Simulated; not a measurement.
**Band gap of MgI2/MgI2 (1T bilayer) from density functionals to GW**

What gap does each level of theory give for MgI2/MgI2 (1T bilayer), and in what time?

Calculated with an electronic-structure code; density functionals, hybrids and G0W0, plane waves, PAW.

Most raw output is cut from this account.

## Step 1: Set-up

The cell holds 6 atoms: 2 Mg and 4 I. Cell: a = 4.129 Å, b = 4.129 Å, c = 43.600 Å, α = 90.0°, β = 90.0°, γ = 120.0°. It derives from I2Mg1. Regions: layer 1 (MgI2), 3 atoms (1 Mg and 2 I); layer 2 (MgI2), 3 atoms (1 Mg and 2 I). Vacuum lies along c.

The structure was relaxed with PBE-D3(BJ). At the settings of the band run the largest force is still 0.10 eV/Å. The runs that relaxed it are not among those shown. Spin-orbit coupling is left out unless a step names it. The default PAW set here is soft_2. Its files were made with PBE. The Coulomb interaction is cut off across the vacuum.

## Step 2: PBE on the 6×6×1 mesh

Levels along a band path and on the mesh show where this functional puts the band edges.

This step: DFT, PBE, plane waves, PAW.

Contents of input.yaml:

```yaml
crystal:
  lattice:
    - [4.1287612914, 0.0, 0.0]
    - [-2.0643806457, 3.5756121646, 0.0]
    - [0.0, 0.0, 43.6]
  atoms:
    - { symbol: Mg, position: [0.0, 0.0, 0.4214988166] }
    - { symbol: I, position: [0.3333333333, 0.6666666667, 0.4599594424] }
    - { symbol: I, position: [0.6666666667, 0.3333333333, 0.382969113] }
    - { symbol: Mg, position: [0.6666666667, 0.3333333333, 0.5784963122] }
    - { symbol: I, position: [0.3333333333, 0.6666666667, 0.617030887] }
    - { symbol: I, position: [0.0, 0.0, 0.5400439297] }
  periodic: [true, true, false]
kpoints:
  mp_grid: { grid: [6, 6, 1] }
  band_path:
    path:
      - [0, 0, 0]
      - [0.5, 0, 0]
      - [0.3333333333333, 0.3333333333333, 0]
      - [0, 0, 0]
    npoints: 10
hamiltonian:
  xc: pbe
scf:
  occupations: { method: fermi_dirac, width: 0.02 }
  n_extra_bands: 6
output:
  eigenvalues: true
  forces: true
  stress: true
  write_density: true
  write_potential: true
  elf: true
  volumetric_format: npy
```

Command:

```bash
dft run input.yaml --threads 4 --pin off --max-ram 17510MiB --backend cpu --events-out ev --progress --plain --runs-dir out
```

It took 22 s on 4 threads of Arm Neoverse V1, shared host; peak memory 1.4 GiB.

This step gave:

- filled bands: 44
- gap: 3.545 eV
- valence top at: Γ
- conduction bottom at: M
- least direct gap: 3.956 eV
- cell height: 43.6 Å
- thickness between outer atoms: 10.21 Å
- ionisation potential (top face): 6.329 eV
- electron affinity (top face): 2.784 eV

Over mesh and path the gap is 3.545 eV, from k = Γ to k = (0.500, 0.000, 0.000). The least direct gap found is 3.956 eV, at k = Γ. The program's warnings for this run: xc potential rough in thin density.

## Step 3: PBE+SOC on the 6×6×1 mesh

This run has two-component orbitals with spin-orbit coupling.

This step: DFT, PBE with spin-orbit coupling, plane waves, PAW.

input.yaml, the sections that differ from step 2:

```yaml
kpoints:
  mp_grid: { grid: [6, 6, 1] }
  band_path:
    path: [[0.0, 0.0, 0.0], [0.5, 0.0, 0.0], [0.3333333333, 0.3333333333, 0.0]]
    npoints: 1
scf:
  occupations: { method: fixed }
  n_extra_bands: 12
magnetization:
  noncollinear: true
  spin_orbit: true
# crystal, hamiltonian, output: as in step 2
```

It took 95 s on 4 threads; peak memory 4.1 GiB.

Numbers from this step:

| Quantity | Value |
| --- | --- |
| gap | 3.189 eV |
| valence top at | Γ |
| conduction bottom at | M |
| least direct gap | 3.602 eV |
| cell height | 43.6 Å |
| thickness between outer atoms | 10.21 Å |
| ionisation potential (top face) | 5.964 eV |
| electron affinity (top face) | 2.774 eV |

Over mesh and listed points the gap is 3.189 eV, from k = Γ to k = (0.500, 0.000, 0.000). The least direct gap found is 3.602 eV, at k = Γ. PBE+SOC against PBE: 3.189 − 3.545 = −0.356 eV, with the same mesh, set of files (read in its fully relativistic form for the spin-orbit run) and cutoff, and both edges at the same k points. The spin-orbit run sees mesh and listed points alone, so its gap is an upper bound: the coupling can move an edge off these points, the more so as this crystal has no centre of inversion, and the change over the zone, its sign included where it is small, is not known.

## Step 4: HSE06 on the 3×3×1 mesh

HSE06 mixes in a quarter of exact exchange at short range.

This step: DFT, HSE06, plane waves, PAW.

Changes to input.yaml since step 3:

```diff
@@ -14,3 +14,3 @@
 kpoints:
-  mp_grid: { grid: [6, 6, 1] }
+  mp_grid: { grid: [3, 3, 1] }
   band_path:
@@ -19,16 +19,7 @@
 hamiltonian:
-  xc: pbe
+  xc: hse06
 scf:
   occupations: { method: fixed }
-  n_extra_bands: 12
-magnetization:
-  noncollinear: true
-  spin_orbit: true
+  n_extra_bands: 6
 output:
   eigenvalues: true
-  forces: true
-  stress: true
-  write_density: true
-  write_potential: true
-  elf: true
-  volumetric_format: npy
```

Elapsed: 2.1 min, on 4 threads; peak memory 5 GiB.

Numbers from this step:

```
gap                             : 4.500 eV
valence top at                  : Γ
conduction bottom at            : M
least direct gap                : 4.972 eV
ionisation potential (top face) : 6.983 eV
electron affinity (top face)    : 2.483 eV
exact-exchange fraction         : 0.25
```

Over mesh and listed points the gap is 4.500 eV, from k = Γ to k = (0.500, 0.000, 0.000). The least direct gap found is 4.972 eV, at k = (0.500, 0.000, 0.000). On the 3×3×1 mesh alone the same run gives 4.990 eV, so that mesh misses an edge of HSE06: 4.990 − 4.500 = +0.490 eV. HSE06 against PBE: 4.500 − 3.545 = +0.955 eV. The runs also differ in mesh (6×6×1 and 3×3×1), so how much of this comes from the functional alone is not known.

## Step 5: G0W0@PBE, 3×3×1 mesh, 949 empty bands, screening to 75 eV

G0W0 replaces the xc potential by a self-energy built once from the orbitals of the start. Levels are corrected in the window of bands that the input names, at points of the mesh.

This step: G0W0 on PBE, plane waves, PAW.

Changes to input.yaml since step 4:

```diff
@@ -15,11 +15,12 @@
   mp_grid: { grid: [3, 3, 1] }
-  band_path:
-    path: [[0.0, 0.0, 0.0], [0.5, 0.0, 0.0], [0.3333333333, 0.3333333333, 0.0]]
-    npoints: 1
 hamiltonian:
-  xc: hse06
+  xc: pbe
 scf:
   occupations: { method: fixed }
-  n_extra_bands: 6
-output:
-  eigenvalues: true
+  convergence: { dr2_threshold: 1.0e-10 }
+gw:
+  n_empty_bands: 949
+  ecut_chi: 75.0
+  qp_bands: [v2, c2]
+  qp_kpoints: band_edges
+  screening: { model: contour_deformation }
```

The job ended after 12 min (4 threads; peak memory 13 GiB; 47 min of CPU time).

This step gave:

| Item | Value |
| --- | --- |
| bands summed | 993 |
| plane waves in the screening matrix | 895 |
| G0W0 gap over the corrected points | 5.698 eV |
| k of the valence top | 0, 0, 0 |
| k of the conduction bottom | 0, 0, 0 |
| starting gap on the mesh | 3.943 eV |
| Z at the valence top | 0.7866 |
| Z at the conduction bottom | 0.8177 |
| least direct G0W0 gap over the corrected points | 5.698 eV |

Over all 3 irreducible mesh points the G0W0 gap is 5.698 eV, direct, at k = Γ. The PBE gap of this run on the mesh is 3.943 eV. The two states that bound the G0W0 gap lie that far apart at the start, so the correction of the gap is 5.698 − 3.943 = +1.755 eV.

## Step 6: Gap and time by level

Each gap is the least one over the points named; times are wall times on shared hosts, not benchmarks. A G0W0 time includes the run's own self-consistent start. Runs with listed points see these and the mesh alone, so an edge that moves elsewhere is missed. Rows marked * are further runs, not shown as steps, whose inputs differ from the G0W0 step on the same start in the columns given; solver thresholds can differ too.

```
    level   mesh       files, cutoff  bands summed, screening                         points  gap (eV)  valence top      conduction bottom  least direct gap (eV)     time
      PBE  6×6×1  soft_2 PAW, 420 eV                        -                  mesh and path     3.545            Γ  (0.500, 0.000, 0.000)                  3.956     22 s
  PBE+SOC  6×6×1  soft_2 PAW, 420 eV                        -         mesh and listed points     3.189            Γ  (0.500, 0.000, 0.000)                  3.602     95 s
    HSE06  3×3×1  soft_2 PAW, 420 eV                        -         mesh and listed points     4.500            Γ  (0.500, 0.000, 0.000)                  4.972  2.1 min
G0W0@PBE*  3×3×1  soft_2 PAW, 420 eV               427, 41 eV  all 3 irreducible mesh points     5.506            Γ                      Γ                  5.506  2.1 min
 G0W0@PBE  3×3×1  soft_2 PAW, 420 eV               993, 75 eV  all 3 irreducible mesh points     5.698            Γ                      Γ                  5.698   12 min
```

## Step 7: Results

```json
{
 "PBE, over mesh and path": "3.545 eV",
 "PBE+SOC, over mesh and listed points": "3.189 eV",
 "HSE06, over mesh and listed points": "4.500 eV",
 "G0W0@PBE (993 bands, 3×3×1), over all 3 irreducible mesh points": "5.698 eV",
 "known limits": "finite bands, screening cutoff and k mesh; no spin-orbit coupling in G0W0"
}
```

The rows run from 3.189 eV (PBE+SOC) to 5.698 eV (G0W0@PBE (993 bands, 3×3×1)). They differ in mesh, bands and screening cutoff of G0W0 and the points over which the gap was sought as well as in level, so only pairs that share these are like for like. PBE+SOC against PBE: 3.189 − 3.545 = −0.356 eV, with the same mesh, set of files (read in its fully relativistic form for the spin-orbit run) and cutoff, and both edges at the same k points. The spin-orbit run sees mesh and listed points alone, so its gap is an upper bound: the coupling can move an edge off these points, the more so as this crystal has no centre of inversion, and the change over the zone, its sign included where it is small, is not known. G0W0@PBE (993 bands, 3×3×1) moves the gap of its own start on the mesh by 5.698 − 3.943 = +1.755 eV, between the same two levels. Over mesh and path, PBE puts the conduction bottom at k = (0.500, 0.000, 0.000), where no G0W0 correction was computed. The G0W0 gap over the whole zone is therefore not known from this run; at its settings it can only be equal to or under the 5.698 eV found, and no correction is carried over from another point. For the start itself the gap is 3.545 eV over mesh and path and 3.943 eV on the mesh of the G0W0 run, in runs that differ in mesh (6×6×1 and 3×3×1). What spin-orbit coupling does to the G0W0 levels was not computed, so no sum with the G0W0 gap is formed. For G0W0@PBE: from 427 bands and 41 eV to 993 bands and 75 eV the gap moves by 5.698 − 5.506 = +0.192 eV; bands and screening cutoff rise together, so their parts are not told apart. Two runs can't test a law of convergence, so the limit is not known. The G0W0 runs are scalar-relativistic. No pair of G0W0 runs that differ in the mesh alone is shown (3×3×1 is a supercell whose nearest images lie 12 Å apart), so the error from the mesh is not known here. G0W0 is shown with one set of atomic data (soft_2 PAW), so the error from the files is not known here.

[Paths, hosts, dates, memory and timing lines, banners, echoed tables and standing remarks are left out of the program output.]

[Logs are printed without paths, hosts, clocks, repeated set-up lines and the standing remarks that a program may print on its own settings, such as how far it seeks lower states.]

[Runs of the session that timed out or met a known fault of the program may be left out.]

[Cells called generated may have been cut or substituted from an entry of the Crystallography Open Database or the Materials Project.]

[Hosts, paths, dates, database ids (printed as entryN), source tags and the programs' standing remarks are cut or masked in the printed files.]
